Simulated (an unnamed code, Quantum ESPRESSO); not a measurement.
# Al(111) under a row of overlayers, part 6 of 7

Aim: how a monolayer of each of several elements shifts the work function of Al(111).

Quantum ESPRESSO 7.5; plane-wave DFT, PBE, GBRV ultrasoft pseudopotentials; geometry by the unnamed code with PAW datasets.

So far. Step 9 (Self-consistent run, N overlayer): Inside the slab this potential holds the local part of the pseudopotentials, which can be repulsive at the nuclei; only its value in the vacuum has a meaning of its own. Step 10 (Projected density of states, N overlayer): The atomic orbitals miss 1.3 % of the occupied states; for empty states the projections can miss much more.

## (11) Geometry from the unnamed code, O overlayer

Level of this step: plane-wave DFT, PBE, unnamed-code PAW (unnamed code).

System of this step: Al(111), 5 layers, one monolayer of O on fcc sites. The cell holds 6 atoms: 5 Al and 1 O. Its edges and angles: a = 2.864 Å, b = 2.864 Å, c = 28.353 Å, α = 90.0°, β = 90.0°, γ = 60.0°. It derives from Al. Vacuum lies along c.

input.yaml reads:

```yaml
crystal:
  lattice:
    - [2.8637824638, 0.0, 0.0]
    - [1.4318912319, 2.4801083646, 0.0]
    - [0.0, 0.0, 28.3530743609]
  atoms:
    - { symbol: Al, position: [0.6666666667, 0.6666666667, 0.2927372141] }
    - { symbol: Al, position: [0.0, 0.0, 0.3752068807] }
    - { symbol: Al, position: [0.3333333333, 0.3333333333, 0.4576765474] }
    - { symbol: Al, position: [0.6666666667, 0.6666666667, 0.540146214] }
    - { symbol: Al, position: [0.0, 0.0, 0.6226158806] }
    - { symbol: O, position: [0.3333333333, 0.3333333333, 0.6534268099] }
kpoints:
  mp_grid: { grid: [12, 12, 1] }
hamiltonian:
  xc: pbe
scf:
  occupations: { method: fermi_dirac, width: 0.1 }
  convergence: { dr2_threshold: 1.0e-08 }
efield:
  axis: 3
  dipole_correction: true
  ramp_position: 0.97
  ramp_width: 0.04
relax:
  f_tol: 0.01
  constraints: [{ sites: [0, 1, 2] }]
output:
  write_potential: true
  write_density: true
  volumetric_format: npy
```

Launch:

```bash
$ dft run input.yaml --threads 2 --pin off --max-ram 4096MiB --backend cpu --events-out ev --progress --plain --runs-dir out
```

Numbers of over 12 decimals in the logs are rounded to 6 here.

Log:

```text
[...]
Crystal: 6 atoms, lattice volume = 201.377 Å³
Basis set: ecut = 420 eV, 3959 PW (Γ), exchange–correlation on 40×40×384 points (8 copies of the dense FFT grid, shifted against one another)
Bands: 17, of which v1, the nominal top of the filled ones, is band 11 counted from 1 (10 counted from 0)
Symmetry: 6 space group operations
[...]
F+E_penalty+E_count = -3256.43820755 eV   max|allowed force component| = 5.760e-4 eV/Å
  atoms:
    - { symbol: Al, position: [0.666667, 0.666667, 0.292737] }
    - { symbol: Al, position: [0.0, 0.0, 0.375207] }
    - { symbol: Al, position: [0.333333, 0.333333, 0.4576765474] }
    - { symbol: Al, position: [0.666667, 0.666667, 0.538975] }
    - { symbol: Al, position: [0, 0, 0.623215] }
    - { symbol: O, position: [0.333333, 0.333333, 0.648665] }
[key lines of the parts left out:]
SCF converged after 5 iterations
Free energy (F): -3256.438208 eV
Fermi energy:    0.979649 eV
Dipole field:    D = -0.027405 V/Å  (p = -0.030498 e·Å, saw-weighted, corrected)
Work function:   Φ+ = 4.9412 eV   Φ− = 4.1642 eV
```

Elapsed: 12 s, on 2 threads of Arm Neoverse V2, shared host; peak memory 0.39 GiB.

The steps of the relaxation:

```
step  energy less that of the first step (eV)  largest force component (eV/Å)
   1                                   0.0000                          2.3810
   2                                  -0.1347                          1.1678
   3                                  -0.1752                          0.1745
   4                                  -0.1794                          0.0128
   5                                  -0.1794                          0.0006
```

Forces are held to the 6 operations that the run works with; a distortion that breaks them can't arise in this run.

The atoms that moved most (Å):

```
atom     dx     dy      dz  length
  O6  0.000  0.000  -0.135   0.135
 Al4  0.000  0.000  -0.033   0.033
 Al5  0.000  0.000   0.017   0.017
```

The relaxed structure:

```xyz
6
Lattice="2.8638 0.0000 0.0000 1.4319 2.4801 0.0000 0.0000 0.0000 28.3531" Properties=species:S:1:pos:R:3
Al    2.8638    1.6534    8.3000
Al    0.0000    0.0000   10.6383
Al    1.4319    0.8267   12.9765
Al    2.8638    1.6534   15.2816
Al    0.0000    0.0000   17.6700
O     1.4319    0.8267   18.3917
```

The relaxation lowers the energy by 30 meV an atom. Held were the atoms numbered 1, 2 and 3; the forces quoted are those on the free ones.

Numbers from this step:

| Property | Result |
| --- | --- |
| free energy | -3256.4382 eV |
| energy at zero smearing | -3256.3999 eV |
| smearing term TS | 0.07662 eV |
| Fermi energy | 0.9796 eV |
| work function of the upper face | 4.941 eV |
| work function of the lower face | 4.164 eV |
| dipole along the normal | -0.03050 e·Å |

## (12) SCF with pw.x, O overlayer

Level of this step: plane-wave DFT, PBE, GBRV ultrasoft pseudopotentials (Quantum ESPRESSO 7.5).

O.esm.in reads:

```
&control
  prefix = 'O.esm'
  outdir = './out'
  pseudo_dir = './pseudo'
  calculation = 'scf'
  tprnfor = .true.
/
&system
  ibrav = 0
  nat = 6
  ntyp = 2
  ecutwfc = 40
  ecutrho = 200
  occupations = 'smearing'
  smearing = 'mv'
  degauss = 0.02
  assume_isolated = 'esm'
  esm_bc = 'bc1'
/
&electrons
  conv_thr = 1e-07
  mixing_beta = 0.4
  electron_maxstep = 120
  mixing_mode = 'local-TF'
/
ATOMIC_SPECIES
  Al  26.9815  al_pbe_v1.uspp.F.UPF
  O   15.9990  o_pbe_v1.2.uspp.F.UPF
CELL_PARAMETERS angstrom
  2.86378246382125 0.00000000000000 0.00000000000000
  1.43189123191063 2.48010836458159 0.00000000000000
  0.00000000000000 0.00000000000000 28.35307436090000
ATOMIC_POSITIONS crystal
  Al  0.666666666667 0.666666666667 -0.177963960170
  Al  0.000000000000 0.000000000000 -0.095494293570
  Al  0.333333333333 0.333333333333 -0.013024626870
  Al  0.666666666667 0.666666666667 0.068273818896
  Al  -0.000000000000 0.000000000000 0.152513428883
  O   0.333333333333 0.333333333333 0.177963960170
K_POINTS automatic
  12 12 1 0 0 0
```

Launch:

```bash
$ OMP_NUM_THREADS=1 mpirun -n 2 pw.x -nk 2 -in O.esm.in > O.esm.out
```

Log:

```text
[banner, memory and clock lines left out]
Program PWSCF v.7.5 starts

          URL

     Message from routine setup:
     using ibrav=0 with symmetry is DISCOURAGED, use correct ibrav instead

     G-vector sticks info

     bravais-lattice index     =            0
     lattice parameter (alat)  =       5.4118  a.u.
     unit-cell volume          =    1358.9624 (a.u.)^3
     number of atoms/cell      =            6
     number of atomic types    =            2
     number of electrons       =        21.00
     number of Kohn-Sham states=           15
     kinetic-energy cutoff     =      40.0000  Ry
     charge density cutoff     =     200.0000  Ry
     scf convergence threshold =      1.0E-07
     mixing beta               =       0.4000
     number of iterations used =            8  local-TF  mixing
     Exchange-correlation= SLA  PW   PBE  PBE
                           (   1   4   3   4   0   0   0)

     Effective Screening Medium Method
     Boundary Conditions: Vacuum-Slab-Vacuum
     total charge in unit cell        =   0.0000
     grid points for fit at edges     =        4

     celldm(1)=   5.411765  celldm(2)=   0.000000  celldm(3)=   0.000000
     celldm(4)=   0.000000  celldm(5)=   0.000000  celldm(6)=   0.000000

     crystal axes: (cart. coord. in units of alat)
               a(1) = (   1.000000   0.000000   0.000000 )
               a(2) = (   0.500000   0.866025   0.000000 )
               a(3) = (   0.000000   0.000000   9.900568 )

     reciprocal axes: (cart. coord. in units 2 pi/alat)
               b(1) = (  1.000000 -0.577350  0.000000 )
               b(2) = (  0.000000  1.154701  0.000000 )
               b(3) = (  0.000000  0.000000  0.101004 )

     PseudoPot. # 1 for Al read from file:
     ./pseudo/al_pbe_v1.uspp.F.UPF
     Pseudo is Ultrasoft + core correction, Zval =  3.0
     Generated by new atomic code, or converted to UPF format
     Using radial grid of  893 points,  3 beta functions with:
                l(1) =   0
                l(2) =   1
                l(3) =   2
     Q(r) pseudized with  8 coefficients,  rinner =    0.900   0.900   0.900
                                                       0.900   0.900

     PseudoPot. # 2 for O  read from file:
     ./pseudo/o_pbe_v1.2.uspp.F.UPF
     Pseudo is Ultrasoft + core correction, Zval =  6.0
     Generated by new atomic code, or converted to UPF format
     Using radial grid of  737 points,  5 beta functions with:
                l(1) =   0
                l(2) =   0
                l(3) =   1
                l(4) =   1
                l(5) =   2
     Q(r) pseudized with  8 coefficients,  rinner =    0.900   0.900   0.900
                                                       0.900   0.900

     atomic species   valence    mass     pseudopotential
     Al                3.00    26.98150     Al( 1.00)
     O                 6.00    15.99900     O ( 1.00)

      6 Sym. Ops. (no inversion) found

   Cartesian axes

     site n.     atom                  positions (alat units)
         1        Al     tau(   1) = (   1.0000000   0.5773503  -1.7619444  )
         2        Al     tau(   2) = (   0.0000000   0.0000000  -0.9454478  )
         3        Al     tau(   3) = (   0.5000000   0.2886751  -0.1289512  )
         4        Al     tau(   4) = (   1.0000000   0.5773503   0.6759496  )
         5        Al     tau(   5) = (   0.0000000   0.0000000   1.5099696  )
         6        O      tau(   6) = (   0.5000000   0.2886751   1.7619444  )

     number of k points=    19  Marzari-Vanderbilt smearing, width (Ry)=  0.0200
                       cart. coord. in units 2pi/alat
        k(    1) = (   0.0000000   0.0000000   0.0000000), wk =   0.0138889
        k(    2) = (   0.0000000   0.0962250   0.0000000), wk =   0.0833333
        k(    3) = (   0.0000000   0.1924501   0.0000000), wk =   0.0833333
        k(    4) = (   0.0000000   0.2886751   0.0000000), wk =   0.0833333
        k(    5) = (   0.0000000   0.3849002   0.0000000), wk =   0.0833333
        k(    6) = (   0.0000000   0.4811252   0.0000000), wk =   0.0833333
        k(    7) = (   0.0000000  -0.5773503   0.0000000), wk =   0.0416667
        k(    8) = (   0.0833333   0.1443376   0.0000000), wk =   0.0833333
        k(    9) = (   0.0833333   0.2405626   0.0000000), wk =   0.1666667
        k(   10) = (   0.0833333   0.3367877   0.0000000), wk =   0.1666667
        k(   11) = (   0.0833333   0.4330127   0.0000000), wk =   0.1666667
        k(   12) = (   0.0833333  -0.6254628   0.0000000), wk =   0.1666667
        k(   13) = (   0.1666667   0.2886751   0.0000000), wk =   0.0833333
        k(   14) = (   0.1666667   0.3849002   0.0000000), wk =   0.1666667
        k(   15) = (   0.1666667  -0.6735753   0.0000000), wk =   0.1666667
        k(   16) = (   0.1666667  -0.5773503   0.0000000), wk =   0.0833333
        k(   17) = (   0.2500000  -0.7216878   0.0000000), wk =   0.0833333
        k(   18) = (   0.2500000  -0.6254628   0.0000000), wk =   0.1666667
        k(   19) = (   0.3333333  -0.5773503   0.0000000), wk =   0.0277778

     Dense  grid:    64777 G-vectors     FFT dimensions: (  25,  25, 243)

     Smooth grid:    46307 G-vectors     FFT dimensions: (  24,  24, 216)

     Initial potential from superposition of free atoms

     starting charge      20.9877, renormalised to      21.0000

     negative rho (up, down):  2.214E-04 0.000E+00
     Starting wfcs are   24 randomized atomic wfcs

     Self-consistent Calculation

     iteration #  1     ecut=    40.00 Ry     beta= 0.40
     Davidson diagonalization with overlap
     ethr =  1.00E-02,  avg # of iterations =  5.6

     negative rho (up, down):  2.775E-06 0.000E+00

     total energy              =     -65.80440893 Ry
     estimated scf accuracy    <       0.66885868 Ry

     iteration #  2     ecut=    40.00 Ry     beta= 0.40
     Davidson diagonalization with overlap
     ethr =  3.19E-03,  avg # of iterations =  2.8

     negative rho (up, down):  3.342E-08 0.000E+00

     total energy              =     -65.76734414 Ry
     estimated scf accuracy    <       0.31912380 Ry

     iteration #  3     ecut=    40.00 Ry     beta= 0.40
     Davidson diagonalization with overlap
     ethr =  1.52E-03,  avg # of iterations =  4.8

     negative rho (up, down):  1.268E-07 0.000E+00

     total energy              =     -65.90177448 Ry
     estimated scf accuracy    <       0.14277651 Ry

     iteration #  4     ecut=    40.00 Ry     beta= 0.40
     Davidson diagonalization with overlap
     ethr =  6.80E-04,  avg # of iterations =  4.7

[...]
total energy              =     -65.97925910 Ry
     estimated scf accuracy    <       0.00001421 Ry

     iteration # 35     ecut=    40.00 Ry     beta= 0.40
     Davidson diagonalization with overlap
     ethr =  5.25E-08,  avg # of iterations =  1.9

     negative rho (up, down):  5.312E-05 0.000E+00

     total energy              =     -65.97923947 Ry
     estimated scf accuracy    <       0.00000889 Ry

     iteration # 36     ecut=    40.00 Ry     beta= 0.40
     Davidson diagonalization with overlap
     ethr =  4.23E-08,  avg # of iterations =  1.0

     negative rho (up, down):  1.761E-04 0.000E+00

     total energy              =     -65.97920014 Ry
     estimated scf accuracy    <       0.00000537 Ry

     iteration # 37     ecut=    40.00 Ry     beta= 0.40
     Davidson diagonalization with overlap
     ethr =  2.55E-08,  avg # of iterations =  6.3

     negative rho (up, down):  2.353E-04 0.000E+00

     total energy              =     -65.97927505 Ry
     estimated scf accuracy    <       0.00001374 Ry

     iteration # 38     ecut=    40.00 Ry     beta= 0.40
     Davidson diagonalization with overlap
     ethr =  2.55E-08,  avg # of iterations =  4.8

     negative rho (up, down):  2.955E-04 0.000E+00

     total energy              =     -65.97930590 Ry
     estimated scf accuracy    <       0.00000374 Ry

     iteration # 39     ecut=    40.00 Ry     beta= 0.40
     Davidson diagonalization with overlap
     ethr =  1.78E-08,  avg # of iterations =  1.3

     negative rho (up, down):  2.834E-04 0.000E+00

     total energy              =     -65.97929620 Ry
     estimated scf accuracy    <       0.00000212 Ry

     iteration # 40     ecut=    40.00 Ry     beta= 0.40
     Davidson diagonalization with overlap
     ethr =  1.01E-08,  avg # of iterations =  2.4

     negative rho (up, down):  3.094E-04 0.000E+00

     total energy              =     -65.97930646 Ry
     estimated scf accuracy    <       0.00000088 Ry

     iteration # 41     ecut=    40.00 Ry     beta= 0.40
     Davidson diagonalization with overlap
     ethr =  4.18E-09,  avg # of iterations =  6.5

     negative rho (up, down):  3.069E-04 0.000E+00

     total energy              =     -65.97930784 Ry
     estimated scf accuracy    <       0.00000012 Ry

     iteration # 42     ecut=    40.00 Ry     beta= 0.40
     Davidson diagonalization with overlap
     ethr =  5.63E-10,  avg # of iterations =  8.5

     negative rho (up, down):  3.153E-04 0.000E+00

     End of self-consistent calculation

          k = 0.0000 0.0000 0.0000 (  5891 PWs)   bands (ev):

   -25.7943 -15.3677 -14.5461 -13.2774 -11.7757 -10.0113  -9.2423  -9.2423
    -8.1822  -5.7380  -3.2313  -1.2856  -0.5139   0.1004   0.2075

          k = 0.0000 0.0962 0.0000 (  5911 PWs)   bands (ev):

   -25.7297 -15.2018 -14.3843 -13.1264 -11.6383  -9.8843  -9.5942  -9.2981
    -8.0285  -5.5679  -3.0421  -1.0839  -0.3421   0.2454   0.3904

          k = 0.0000 0.1925 0.0000 (  5863 PWs)   bands (ev):

   -25.5474 -14.7059 -13.9032 -12.6874 -11.2548 -10.3800  -9.4923  -9.4463
    -7.6171  -5.1128  -2.5589  -0.5641   0.1412   0.5804   0.7802

          k = 0.0000 0.2887 0.0000 (  5837 PWs)   bands (ev):

   -25.2831 -13.8876 -13.1323 -12.1012 -11.2586 -10.4827  -9.6397  -8.8741
    -6.9617  -4.4616  -2.4848  -1.5613  -1.4706  -0.2248   0.3390

          k = 0.0000 0.3849 0.0000 (  5798 PWs)   bands (ev):

   -24.9978 -12.8858 -12.5292 -11.7912 -10.7753  -9.8239  -9.6748  -8.0328
    -6.0971  -5.0421  -4.1733  -3.2145  -2.7815  -1.1997  -0.6929

          k = 0.0000 0.4811 0.0000 (  5750 PWs)   bands (ev):

   -24.7730 -13.1698 -11.2459 -10.5516  -9.9534  -9.8265  -8.6325  -7.4010
    -7.0515  -6.3902  -5.0770  -4.5953  -3.3573  -2.0800  -1.3037

          k = 0.0000-0.5774 0.0000 (  5748 PWs)   bands (ev):

   -24.6868 -13.3613  -9.9998  -9.9817  -9.4648  -9.3338  -8.5870  -8.4570
    -7.4352  -6.8424  -5.4118  -4.9335  -3.3610  -2.8819  -1.0074

          k = 0.0833 0.1443 0.0000 (  5863 PWs)   bands (ev):

   -25.6062 -14.8709 -14.0626 -12.8306 -11.3748 -10.1430  -9.6186  -9.4222
    -7.7504  -5.2574  -2.7059  -0.7145  -0.0071   0.5201   0.7424

          k = 0.0833 0.2406 0.0000 (  5829 PWs)   bands (ev):

   -25.3823 -14.2132 -13.4323 -12.2897 -11.0892 -10.6465  -9.6494  -9.1176
    -7.2200  -4.6986  -2.1860  -0.7008  -0.1390   0.1642   0.6635

          k = 0.0833 0.3368 0.0000 (  5813 PWs)   bands (ev):

   -25.1059 -13.2518 -12.6309 -11.9770 -11.0918 -10.0249  -9.8930  -8.3881
    -6.4432  -4.1584  -3.3602  -2.6187  -1.6166  -1.0209  -0.0118

          k = 0.0833 0.4330 0.0000 (  5776 PWs)   bands (ev):

   -24.8479 -12.9139 -11.8716 -11.1008 -10.2316 -10.0849  -9.1008  -7.4339
    -6.1833  -5.5543  -4.9289  -3.8295  -2.7329  -2.1029  -0.8111

          k = 0.0833-0.6255 0.0000 (  5760 PWs)   bands (ev):

   -24.6897 -13.2363 -10.3562 -10.2153  -9.9017  -9.2018  -8.3208  -7.8612
    -7.5019  -6.3376  -5.5860  -4.2332  -3.8050  -2.1733  -1.5190

          k = 0.1667 0.2887 0.0000 (  5819 PWs)   bands (ev):

   -25.1451 -13.4055 -12.7177 -11.9343 -11.1382 -10.1461 -10.0146  -8.5059
    -6.5650  -4.0895  -2.2182  -1.7585  -1.2191  -0.9726  -0.8699

          k = 0.1667 0.3849 0.0000 (  5802 PWs)   bands (ev):

   -24.8921 -12.6771 -12.1501 -11.3616 -10.4825 -10.3626  -9.3239  -7.6529
    -5.6959  -4.5858  -3.7263  -3.1398  -2.4824  -2.3157  -1.7082

          k = 0.1667-0.6736 0.0000 (  5790 PWs)   bands (ev):

   -24.6954 -12.9259 -10.8128 -10.7093 -10.1470  -9.5076  -8.2320  -6.9329
    -6.6253  -5.9406  -4.6532  -4.2046  -3.2662  -3.0008  -2.2845

          k = 0.1667-0.5774 0.0000 (  5790 PWs)   bands (ev):

   -24.6206 -13.0504 -10.8606  -9.7544  -8.9874  -8.8878  -8.1226  -8.0141
    -6.9847  -6.3941  -4.9849  -4.5575  -3.4366  -3.1540  -2.4290

          k = 0.2500-0.7217 0.0000 (  5801 PWs)   bands (ev):

   -24.6982 -12.7133 -11.0571 -10.9191 -10.2587  -9.5941  -8.3502  -6.6606
    -5.3352  -5.2126  -4.7416  -4.3010  -3.8910  -3.2472  -2.6375

          k = 0.2500-0.6255 0.0000 (  5797 PWs)   bands (ev):

   -24.5822 -12.6928 -11.5013  -9.6934  -9.2188  -8.3570  -7.3842  -6.9995
    -6.5822  -5.5697  -5.4772  -4.8848  -4.5985  -3.5121  -2.8880

          k = 0.3333-0.5774 0.0000 (  5772 PWs)   bands (ev):

   -24.5405 -12.2626 -12.1276  -9.5099  -7.5797  -7.5616  -7.4723  -6.7884
    -6.7146  -6.6139  -5.8459  -5.1470  -5.1390  -3.5328  -3.1811

     the Fermi energy is    -4.5428 ev

!    total energy              =     -65.97931266 Ry
     estimated scf accuracy    <       0.00000005 Ry
     smearing contrib. (-TS)   =      -0.00044840 Ry
     internal energy E=F+TS    =     -65.97886426 Ry

     The total energy is F=E-TS. E is the sum of the following terms:
     one-electron contribution =    1754.76990442 Ry
     hartree contribution      =    -875.48210096 Ry
     xc contribution           =     -28.88436810 Ry
     ewald contribution        =    -916.38229962 Ry

     convergence has been achieved in  42 iterations

     negative rho (up, down):  3.153E-04 0.000E+00

     Forces acting on atoms (cartesian axes, Ry/au):

     atom    1 type  1   force =     0.00000000    0.00000000   -0.00187390
     atom    2 type  1   force =     0.00000000    0.00000000    0.00329906
     atom    3 type  1   force =     0.00000000    0.00000000   -0.00106103
     atom    4 type  1   force =     0.00000000    0.00000000    0.00004983
     atom    5 type  1   force =     0.00000000    0.00000000   -0.00268091
     atom    6 type  2   force =     0.00000000    0.00000000    0.00219335

     Total force =     0.005246     Total SCF correction =     0.000556
     SCF correction compared to forces is large: reduce conv_thr to get better values

     XML data file, charge density, pseudopotentials, collected wavefunctions

Note: The following floating-point exceptions are signalling: IEEE_DIVIDE_BY_ZERO IEEE_UNDERFLOW_FLAG
Note: The following floating-point exceptions are signalling: IEEE_DIVIDE_BY_ZERO IEEE_UNDERFLOW_FLAG
```

Read from the output:

- free energy: -897.6943 eV
- Fermi energy: -4.543 eV
- vacuum line at the lower end of the cell, over the Fermi level: 4.164 eV
- vacuum line at the upper end of the cell, over the Fermi level: 4.922 eV

The potential energy, planar mean oscillates, so the rows of the table below give means over windows of 2.33 Å about each position, cut where the curve ends. Its maxima inside the range that stand out by 2 % of the span (Å: eV): -3.9: -0.435, -1.5: -0.410, 0.8: -0.637, 3.1: -0.264. Its minima: -5.0: -14.0, -2.7: -14.2, -0.3: -14.2, 2.0: -14.2, 4.8: -16.0.

Electrostatic potential energy of an electron; zero at the Fermi level. Potential energy, planar mean against z; means over each step:

z (Å), potential energy, planar mean (eV) and a bar from the least value:
```
   -12.95        4.2 ############################
   -10.62        4.2 ############################
    -8.29        4.1 ############################
    -5.96       -3.4 #########
    -3.63       -6.7 #
    -1.30       -6.7 #
     1.03       -6.9 
     3.36       -6.8 
     5.69       -3.0 ##########
     8.02        4.9 ##############################
    10.35        4.9 ##############################
    12.68        4.9 ##############################
```

The covered face stands at 4.92 eV against 4.10 eV when clean.

Inside the slab this potential holds the local part of the pseudopotentials, which can be repulsive at the nuclei; only its value in the vacuum has a meaning of its own.

(Continued in part 7 of 7.)

[Logs are printed without paths, hosts, clocks, repeated set-up lines and the standing remarks that a program may print on its own settings, such as how far it seeks lower states.]

[Hosts, paths, dates, database ids (printed as entryN), source tags and the programs' standing remarks are cut or masked in the printed files.]

[Maps of the electrostatic potential energy from the unnamed code leave out the sawtooth potential of an applied field or a dipole correction, so their vacuum need not be flat; planar profiles and work functions include it.]
